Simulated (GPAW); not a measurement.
## A Cu chain with one P atom in line: relaxation, then transmission at several levels

Aim: the conductance of a Cu chain with one P atom in line after relaxation, and whether geometry, basis or functional moves it most.

Program: GPAW 26.7.0. Level of theory: GPAW LCAO, PAW setups; relaxation of the junction within the symmetry of its start, lead ends held, in the first sound run; inputs show where later runs differ. Results are calculated unless marked as measured.

## 1. Starting point

The cell holds 13 atoms: 12 Cu and 1 P. Cell: a = 9.000 Å, b = 9.000 Å, c = 29.588 Å, α = 90.0°, β = 90.0°, γ = 90.0°. Regions: left lead, 6 atoms (6 Cu); channel, 1 atom (1 P); right lead, 6 atoms (6 Cu). Vacuum lies along a and b. The structure is stacked along c, and the current runs across the ab planes.

As a file:

```cif
data_structure
_symmetry_space_group_name_H-M 'P 1'
_symmetry_Int_Tables_number 1
_cell_length_a 9.0000
_cell_length_b 9.0000
_cell_length_c 29.5878
_cell_angle_alpha 90.000
_cell_angle_beta 90.000
_cell_angle_gamma 90.000
_cell_volume 2396.61
loop_
_atom_site_label
_atom_site_type_symbol
_atom_site_fract_x
_atom_site_fract_y
_atom_site_fract_z
_atom_site_occupancy
Cu1 Cu 0.50000 0.50000 0.03887 1
Cu2 Cu 0.50000 0.50000 0.11660 1
Cu3 Cu 0.50000 0.50000 0.19434 1
Cu4 Cu 0.50000 0.50000 0.27207 1
Cu5 Cu 0.50000 0.50000 0.34981 1
Cu6 Cu 0.50000 0.50000 0.42754 1
P7 P 0.50000 0.50000 0.50000 1
Cu8 Cu 0.50000 0.50000 0.57246 1
Cu9 Cu 0.50000 0.50000 0.65019 1
Cu10 Cu 0.50000 0.50000 0.72793 1
Cu11 Cu 0.50000 0.50000 0.80566 1
Cu12 Cu 0.50000 0.50000 0.88340 1
Cu13 Cu 0.50000 0.50000 0.96113 1
```

## 2. Relaxing the atoms

Transmission follows bond lengths closely, so the atoms between the held lead ends are relaxed first, within whatever symmetry the start has.

Input file run.py:

```python
import json
from ase import Atoms
from ase.constraints import FixAtoms
from ase.optimize import BFGS
from gpaw import GPAW, FermiDirac

device = Atoms(
    ['Cu', 'Cu', 'Cu', 'Cu', 'Cu', 'Cu', 'P', 'Cu', 'Cu', 'Cu', 'Cu', 'Cu', 'Cu'],
    positions=[
        [4.50000, 4.50000, 1.15000],
        [4.50000, 4.50000, 3.45000],
        [4.50000, 4.50000, 5.75000],
        [4.50000, 4.50000, 8.05000],
        [4.50000, 4.50000, 10.35000],
        [4.50000, 4.50000, 12.65000],
        [4.50000, 4.50000, 14.79390],
        [4.50000, 4.50000, 16.93780],
        [4.50000, 4.50000, 19.23780],
        [4.50000, 4.50000, 21.53780],
        [4.50000, 4.50000, 23.83780],
        [4.50000, 4.50000, 26.13780],
        [4.50000, 4.50000, 28.43780]],
    cell=[[9.0, 0.0, 0.0], [0.0, 9.0, 0.0], [0.0, 0.0, 29.5878]],
    pbc=True)

device.set_constraint(FixAtoms([0, 1, 2, 3, 4, 8, 9, 10, 11, 12]))
device.calc = GPAW(mode='lcao', basis='dzp', xc='PBE', h=0.18,
                   kpts={'size': (1, 1, 3), 'gamma': True},
                   symmetry={'tolerance': 1e-3, 'extra_ids': [1, 1, 1, 1, 1, 0, 0, 0, 1, 1, 1, 1, 1]},
                   occupations=FermiDirac(0.1), maxiter=250,
                   mixer=dict(beta=0.1, nmaxold=8, weight=100.0),
                   convergence=dict(density=0.0001), txt='relax.txt')
path = []
opt = BFGS(device, maxstep=0.15)
opt.attach(lambda: path.append((device.get_potential_energy(), device.positions.tolist(), device.get_forces().tolist())))
relaxed = bool(opt.run(fmax=0.05, steps=50))
json.dump(dict(relaxed=relaxed, path=path, positions=device.positions.tolist(), moments=device.get_magnetic_moments().tolist(),
               forces=device.get_forces(apply_constraint=False).tolist()), open('result.json', 'w'))
```

On the command line:

```
> OMP_NUM_THREADS=1 OPENBLAS_NUM_THREADS=1 python run.py
```

Output:

```text
Step          Energy          fmax
BFGS:    0      -18.137469        0.216097
BFGS:    1      -18.138670        0.179100
BFGS:    2      -18.140065        0.079131
BFGS:    3      -18.140424        0.011535
```

The job ended after 94 s (1 thread of Arm Neoverse V2, shared host; peak memory 1.2 GiB).

The steps of the relaxation:

| step | energy less that of the first step (eV) | largest force (eV/Å) |
| --- | --- | --- |
| 1 | 0.0000 | 0.2161 |
| 2 | -0.0008 | 0.1791 |
| 3 | -0.0011 | 0.0791 |
| 4 | -0.0019 | 0.0115 |

The atoms that moved most (Å):

| atom | dx | dy | dz | length |
| --- | --- | --- | --- | --- |
| Cu6 | 0.000 | 0.000 | 0.013 | 0.013 |
| Cu8 | 0.000 | 0.000 | -0.013 | 0.013 |

The relaxation lowered the energy of the cell by 0.00195 eV (energies extrapolated to zero smearing; the optimiser's log prints free energies). The largest force left on a free atom is 0.012 eV/Å.

## 3. Double-zeta polarised basis

The script solves lead and junction separately, takes H and S in the orbital basis, and joins semi-infinite leads through their self-energies; the dzp basis is the working standard.

This step: GPAW LCAO, PAW setups; Landauer transmission from Green's functions with principal layers (ASE), zero bias (GPAW 26.7.0).

Input file run.py:

```python
import json
import numpy as np
from ase import Atoms
from ase.transport.calculators import TransportCalculator
from gpaw import GPAW, FermiDirac
from gpaw.lcao.tools import get_lcao_hamiltonian
from scipy.linalg import eigh

# The junction with lead layers at both ends, along the third cell vector
device = Atoms(
    ['Cu', 'Cu', 'Cu', 'Cu', 'Cu', 'Cu', 'P', 'Cu', 'Cu', 'Cu', 'Cu', 'Cu', 'Cu'],
    positions=[
        [4.50000, 4.50000, 1.15000],
        [4.50000, 4.50000, 3.45000],
        [4.50000, 4.50000, 5.75000],
        [4.50000, 4.50000, 8.05000],
        [4.50000, 4.50000, 10.35000],
        [4.50000, 4.50000, 12.66345],
        [4.50000, 4.50000, 14.79390],
        [4.50000, 4.50000, 16.92435],
        [4.50000, 4.50000, 19.23780],
        [4.50000, 4.50000, 21.53780],
        [4.50000, 4.50000, 23.83780],
        [4.50000, 4.50000, 26.13780],
        [4.50000, 4.50000, 28.43780]],
    cell=[[9.0, 0.0, 0.0], [0.0, 9.0, 0.0], [0.0, 0.0, 29.5878]],
    pbc=True)

# One principal layer of the lead: the first 3 atoms of the device
lead = Atoms(
    ['Cu', 'Cu', 'Cu'],
    positions=[
        [4.50000, 4.50000, 1.15000],
        [4.50000, 4.50000, 3.45000],
        [4.50000, 4.50000, 5.75000]],
    cell=[[9.0, 0.0, 0.0], [0.0, 9.0, 0.0], [0.0, 0.0, 6.9]],
    pbc=True)

settings = dict(mode='lcao', basis='dzp', xc='PBE', h=0.2,
                occupations=FermiDirac(0.1), maxiter=250,
                mixer=dict(beta=0.1, nmaxold=8, weight=100.0),
                convergence=dict(density=0.0001))
energies = np.arange(-2, 2 + 1e-9, 0.025)
eta = 0.0001
n1, n2 = 1, 1
# k and -k transmit alike, so half of the mesh across the current serves
mesh = [(i, j) for i in range(n1) for j in range(n2) if (i, j) <= (-i % n1, -j % n2)]
weights = np.array([1 if (i, j) == (-i % n1, -j % n2) else 2 for i, j in mesh]) / (n1 * n2)

# [... helper functions left out ...]
fermi_lead = ground_state(lead, (1, 1, 16), 'lead.txt')
fermi_device = ground_state(device, (1, 1, 3), 'device.txt')
# [... loop over the mesh left out, but for ...]
        # Shift the lead onto the potential of the device's first layer
        shift = ((H[:, 0, 0] - H0[:, 0, 0]) / S0[0, 0]).real.mean()
# [...]
kT = 8.617333e-5 * 300
bias = [0.1, 0.2, 0.5, 1.0, 1.5, 2.0]
# [... integrals and printing left out ...]
```

Output:

```text
basis functions: device 193, principal layer 45
Fermi level: lead -3.6828 eV, device -3.6548 eV; lead shifted by -0.0037 eV
largest coupling past the next layer 4.59e-05 eV, largest misfit of the first layer 0.036 eV
  E-E_F (eV)   T (one spin)  [channel counts left out]
    -2.000    2.7520e-01
    -1.975    2.2517e-01
    -1.950    1.8121e-01
    -1.925    1.4328e-01
    -1.900    1.1110e-01
    -1.875    8.4229e-02
    -1.850    6.2166e-02
    -1.825    4.4370e-02
    -1.800    3.0309e-02
    -1.775    1.9488e-02
    -1.750    1.1457e-02
    -1.725    8.1231e-03
    -1.700    1.0355e-02
    -1.675    1.5996e-02
    -1.650    2.4392e-02
    -1.625    3.5352e-02
[...]
1.825    3.0441e-01
     1.850    3.0300e-01
     1.875    3.0161e-01
     1.900    3.0024e-01
     1.925    2.9888e-01
     1.950    2.9754e-01
     1.975    2.9621e-01
     2.000    2.9490e-01
conductance at 300 K: 0.53713 G0 a cell; thermopower 4.101 uV/K
current from the zero-bias T(E) at 0.1 V: 4.1644 uA
current from the zero-bias T(E) at 0.2 V: 8.3553 uA
current from the zero-bias T(E) at 0.5 V: 21.843 uA
current from the zero-bias T(E) at 1.0 V: 45.204 uA
current from the zero-bias T(E) at 1.5 V: 66.125 uA
current from the zero-bias T(E) at 2.0 V: 85.324 uA
```

Wall time 52 s (1 thread); peak memory 0.94 GiB.

Numbers from this step:

- conductance: 0.5371 G₀
- largest coupling past the next principal layer: 4.59e-5 eV
- largest misfit of the first principal layer: 0.03572 eV
- shift that aligns the lead: -0.003705 eV
- basis functions of the junction: 193
- basis functions of a principal layer: 45
- transmission at the Fermi level (one spin): 0.5365

One spin. Transmission, zone mean against energy, zero at the Fermi level:

energy (eV), transmission, zone mean and a bar:
```
   -2.000      0.275 ###########
   -1.900      0.111 ####
   -1.800      0.030 #
   -1.700      0.010 
   -1.600      0.048 #
   -1.500      0.108 ####
   -1.400      0.156 ######
   -1.300      0.202 ########
   -1.200      0.470 ##################
   -1.100      0.629 #########################
   -1.000      0.640 #########################
   -0.900      0.606 ########################
   -0.800      0.599 #######################
   -0.700      0.625 ########################
   -0.600      0.682 ###########################
   -0.500      0.739 #############################
   -0.400      0.764 ##############################
   -0.375      0.765 ##############################
   -0.300      0.759 ##############################
   -0.200      0.728 #############################
   -0.100      0.565 ######################
    0.000      0.537 #####################
    0.100      0.510 ####################
    0.200      0.487 ###################
    0.300      0.465 ##################
    0.400      0.446 #################
    0.500      0.429 #################
    0.600      0.414 ################
    0.700      0.399 ###############
    0.800      0.388 ###############
    0.900      0.376 ###############
    1.000      0.365 ##############
    1.100      0.356 ##############
    1.200      0.347 #############
    1.300      0.339 #############
    1.400      0.332 #############
    1.500      0.325 ############
    1.600      0.318 ############
    1.700      0.312 ############
    1.800      0.306 ############
    1.900      0.300 ############
    2.000      0.295 ###########
```

Not self-consistent under bias; the bias window is split evenly. Current through one cell, from the zero-bias transmission against bias:

| bias (V) | current through one cell, from the zero-bias transmission (μA) |
| --- | --- |
| 0.100 | 4.16 |
| 0.200 | 8.36 |
| 0.500 | 21.8 |
| 1.000 | 45.2 |
| 1.500 | 66.1 |
| 2.000 | 85.3 |

Transmission of the three most open eigenchannels against energy, zero at the Fermi level:

| energy (eV) | channel 1 | channel 2 | channel 3 |
| --- | --- | --- | --- |
| -2.000 | 0.275 | 0 | 0 |
| -1.900 | 0.111 | 0 | 0 |
| -1.800 | 0.0303 | 0 | 0 |
| -1.700 | 0.00406 | 0.00406 | 0.00223 |
| -1.600 | 0.0223 | 0.0223 | 0.00327 |
| -1.500 | 0.0434 | 0.0434 | 0.0210 |
| -1.400 | 0.0520 | 0.0520 | 0.0520 |
| -1.300 | 0.105 | 0.0484 | 0.0484 |
| -1.200 | 0.377 | 0.0462 | 0.0462 |
| -1.100 | 0.526 | 0.0512 | 0.0512 |
| -1.000 | 0.511 | 0.0643 | 0.0643 |
| -0.900 | 0.443 | 0.0817 | 0.0817 |
| -0.800 | 0.414 | 0.0925 | 0.0925 |
| -0.700 | 0.445 | 0.0904 | 0.0904 |
| -0.600 | 0.517 | 0.0828 | 0.0828 |
| -0.500 | 0.582 | 0.0783 | 0.0783 |
| -0.400 | 0.606 | 0.0790 | 0.0790 |
| -0.300 | 0.597 | 0.0814 | 0.0814 |
| -0.200 | 0.590 | 0.0691 | 0.0691 |
| -0.100 | 0.565 | 4.1e-10 | 4.1e-10 |
| 0.000 | 0.537 | 4.3e-12 | 4.3e-12 |
| 0.100 | 0.510 | 0 | 0 |
| 0.200 | 0.487 | 0 | 0 |
| 0.300 | 0.465 | 0 | 0 |
| 0.400 | 0.446 | 0 | 0 |
| 0.500 | 0.429 | 0 | 0 |
| 0.600 | 0.414 | 0 | 0 |
| 0.700 | 0.399 | 0 | 0 |
| 0.800 | 0.388 | 0 | 0 |
| 0.900 | 0.376 | 0 | 0 |
| 1.000 | 0.365 | 0 | 0 |
| 1.100 | 0.356 | 0 | 0 |
| 1.200 | 0.347 | 0 | 0 |
| 1.300 | 0.339 | 0 | 0 |
| 1.400 | 0.332 | 0 | 0 |
| 1.500 | 0.325 | 0 | 0 |
| 1.600 | 0.318 | 0 | 0 |
| 1.700 | 0.312 | 0 | 0 |
| 1.800 | 0.306 | 0 | 0 |
| 1.900 | 0.300 | 0 | 0 |
| 2.000 | 0.295 | 0 | 0 |

Couplings past the next layer reach 4.6e-5 eV, small enough to drop; the matrix elements of the cell's first layer differ from the bulk lead's by up to 0.036 eV. That layer keeps its own values in the calculation, and only beyond it is the lead taken as perfect. The Fermi levels of lead and junction count from different zeros of potential, one for each periodic cell; with both set to zero, the small remaining shift is what aligns them. By hand: G = 0.5371 × 77.48 μS = 41.6 μS, a resistance of 24.0 kΩ; at 0.1 V a linear junction would pass 4.16 μA, and the integral over the bias window gives 4.16 μA.

## 4. GPAW, szp: basis = "szp(dzp)"

The second zeta is dropped, the polarisation orbitals stay.

Changes to run.py since step 3:

```diff
@@ -38,3 +38,3 @@
 
-settings = dict(mode='lcao', basis='dzp', xc='PBE', h=0.2,
+settings = dict(mode='lcao', basis='szp(dzp)', xc='PBE', h=0.2,
                 occupations=FermiDirac(0.1), maxiter=250,
```

Output:

```text
basis functions: device 117, principal layer 27
Fermi level: lead -3.7203 eV, device -3.6827 eV; lead shifted by 0.0005 eV
largest coupling past the next layer 4.61e-05 eV, largest misfit of the first layer 0.032 eV
  E-E_F (eV)   T (one spin)  [channel counts left out]
    -2.000    3.2627e-02
    -1.975    2.2369e-02
    -1.950    1.4507e-02
    -1.925    8.6842e-03
    -1.900    4.5872e-03
    -1.875    1.9403e-03
    -1.850    4.9438e-04
    -1.825    6.8767e-06
    -1.800    1.8808e-04
    -1.775    5.0503e-04
    -1.750    2.9487e-04
    -1.725    2.9567e-02
    -1.700    2.1258e-02
    -1.675    2.5415e-02
    -1.650    3.1693e-02
    -1.625    3.9256e-02
[...]
1.825    3.3399e-01
     1.850    3.3361e-01
     1.875    3.3326e-01
     1.900    3.3293e-01
     1.925    3.3263e-01
     1.950    3.3236e-01
     1.975    3.3211e-01
     2.000    3.3188e-01
conductance at 300 K: 0.50429 G0 a cell; thermopower 4.736 uV/K
current from the zero-bias T(E) at 0.1 V: 3.9149 uA
current from the zero-bias T(E) at 0.2 V: 7.8996 uA
current from the zero-bias T(E) at 0.5 V: 21.262 uA
current from the zero-bias T(E) at 1.0 V: 43.924 uA
current from the zero-bias T(E) at 1.5 V: 63.556 uA
current from the zero-bias T(E) at 2.0 V: 80.717 uA
```

It took 40 s on 1 thread; peak memory 0.93 GiB.

Numbers from this step:

```yaml
conductance: 0.5043 G₀
largest_coupling_past_the_next_principal_layer: 4.61e-5 eV
largest_misfit_of_the_first_principal_layer: 0.03196 eV
shift_that_aligns_the_lead: 4.82e-4 eV
basis_functions_of_the_junction: 117
basis_functions_of_a_principal_layer: 27
transmission_at_the_fermi_level_one_spin: 0.5027
```

One spin. Table of transmission, zone mean by energy, zero at the Fermi level:

energy (eV), transmission, zone mean and a bar:
```
   -2.000      0.033 #
   -1.800      0.000 
   -1.600      0.048 ##
   -1.400      0.136 #####
   -1.200      0.396 ################
   -1.000      0.509 ####################
   -0.800      0.514 ####################
   -0.600      0.630 #########################
   -0.400      0.738 #############################
   -0.250      0.766 ##############################
   -0.200      0.759 ##############################
    0.000      0.503 ####################
    0.200      0.460 ##################
    0.400      0.428 #################
    0.600      0.403 ################
    0.800      0.384 ###############
    1.000      0.368 ##############
    1.200      0.355 ##############
    1.400      0.346 ##############
    1.600      0.339 #############
    1.800      0.334 #############
    2.000      0.332 #############
```

Not self-consistent under bias; the bias window is split evenly. Table of current through one cell, from the zero-bias transmission by bias:

| bias (V) | current through one cell, from the zero-bias transmission (μA) |
| --- | --- |
| 0.100 | 3.91 |
| 0.200 | 7.90 |
| 0.500 | 21.3 |
| 1.000 | 43.9 |
| 1.500 | 63.6 |
| 2.000 | 80.7 |

The transmission of the three most open eigenchannels by energy, zero at the Fermi level:

| energy (eV) | channel 1 | channel 2 = channel 3 |
| --- | --- | --- |
| -2.000 | 0.0326 | 0 |
| -1.800 | 1.9e-4 | 0 |
| -1.600 | 0.0323 | 0.00782 |
| -1.400 | 0.0876 | 0.0240 |
| -1.200 | 0.342 | 0.0270 |
| -1.000 | 0.428 | 0.0404 |
| -0.800 | 0.382 | 0.0657 |
| -0.600 | 0.475 | 0.0772 |
| -0.400 | 0.555 | 0.0914 |
| -0.200 | 0.553 | 0.103 |
| 0.000 | 0.503 | 2.2e-11 |
| 0.200 | 0.460 | 0 |
| 0.400 | 0.428 | 0 |
| 0.600 | 0.403 | 0 |
| 0.800 | 0.384 | 0 |
| 1.000 | 0.368 | 0 |
| 1.200 | 0.355 | 0 |
| 1.400 | 0.346 | 0 |
| 1.600 | 0.339 | 0 |
| 1.800 | 0.334 | 0 |
| 2.000 | 0.332 | 0 |

The conductance, 0.504 G₀, lies 6.1 % below that of the dzp run.

## 5. GPAW, sz: basis = "sz(dzp)"

One function for each valence shell of the setup, as for a first survey of a large system.

Changes to run.py since step 4:

```diff
@@ -38,3 +38,3 @@
 
-settings = dict(mode='lcao', basis='szp(dzp)', xc='PBE', h=0.2,
+settings = dict(mode='lcao', basis='sz(dzp)', xc='PBE', h=0.2,
                 occupations=FermiDirac(0.1), maxiter=250,
```

Output:

```text
basis functions: device 76, principal layer 18
Fermi level: lead -3.5183 eV, device -3.4466 eV; lead shifted by -0.0046 eV
largest coupling past the next layer 4.64e-05 eV, largest misfit of the first layer 0.011 eV
  E-E_F (eV)   T (one spin)  [channel counts left out]
    -2.000    1.0676e-01
    -1.975    6.0730e-01
    -1.950    2.0020e-01
[...]
1.975    4.7512e-01
     2.000    4.7712e-01
conductance at 300 K: 0.46606 G0 a cell; thermopower 3.866 uV/K
current from the zero-bias T(E) at 0.1 V: 3.6212 uA
current from the zero-bias T(E) at 0.2 V: 7.3341 uA
current from the zero-bias T(E) at 0.5 V: 20.131 uA
current from the zero-bias T(E) at 1.0 V: 42.168 uA
current from the zero-bias T(E) at 1.5 V: 62.321 uA
current from the zero-bias T(E) at 2.0 V: 81.456 uA
```

Run time: 37 s. Hardware: 1 thread; peak memory 0.89 GiB.

Numbers from this step:

* conductance: 0.4661 G₀
* largest coupling past the next principal layer: 4.64e-5 eV
* largest misfit of the first principal layer: 0.01144 eV
* shift that aligns the lead: -0.004637 eV
* basis functions of the junction: 76
* basis functions of a principal layer: 18
* transmission at the Fermi level (one spin): 0.4640

The conductance, 0.466 G₀, lies 13 % below that of the dzp run.

## 6. revPBE in the dzp basis: xc = "revPBE"

Back in the dzp basis, the functional changes from PBE to revPBE, to set the spread between functionals beside that between bases.

Changes to run.py since step 5:

```diff
@@ -38,3 +38,3 @@
 
-settings = dict(mode='lcao', basis='sz(dzp)', xc='PBE', h=0.2,
+settings = dict(mode='lcao', basis='dzp', xc='revPBE', h=0.2,
                 occupations=FermiDirac(0.1), maxiter=250,
```

Output:

```text
basis functions: device 193, principal layer 45
Fermi level: lead -3.5473 eV, device -3.5275 eV; lead shifted by -0.0044 eV
largest coupling past the next layer 4.95e-05 eV, largest misfit of the first layer 0.037 eV
  E-E_F (eV)   T (one spin)  [channel counts left out]
    -2.000    2.9355e-01
    -1.975    2.4222e-01
    -1.950    1.9675e-01
[...]
1.975    2.9349e-01
     2.000    2.9217e-01
conductance at 300 K: 0.52658 G0 a cell; thermopower 4.09 uV/K
current from the zero-bias T(E) at 0.1 V: 4.0824 uA
current from the zero-bias T(E) at 0.2 V: 8.1883 uA
current from the zero-bias T(E) at 0.5 V: 21.378 uA
current from the zero-bias T(E) at 1.0 V: 44.34 uA
current from the zero-bias T(E) at 1.5 V: 64.923 uA
current from the zero-bias T(E) at 2.0 V: 83.937 uA
```

Elapsed: 43 s, on 1 thread; peak memory 0.94 GiB.

Numbers from this step:

* conductance: 0.5266 G₀
* largest coupling past the next principal layer: 4.95e-5 eV
* largest misfit of the first principal layer: 0.03698 eV
* shift that aligns the lead: -0.004375 eV
* basis functions of the junction: 193
* basis functions of a principal layer: 45
* transmission at the Fermi level (one spin): 0.5260

The conductance, 0.527 G₀, lies 2.0 % below that of the dzp run.

[end of part 1 of 2]

[Logs are printed without paths, hosts, clocks, repeated set-up lines and the standing remarks that a program may print on its own settings, such as how far it seeks lower states.]

[Hosts, paths, dates, database ids (printed as entryN), source tags and the programs' standing remarks are cut or masked in the printed files.]
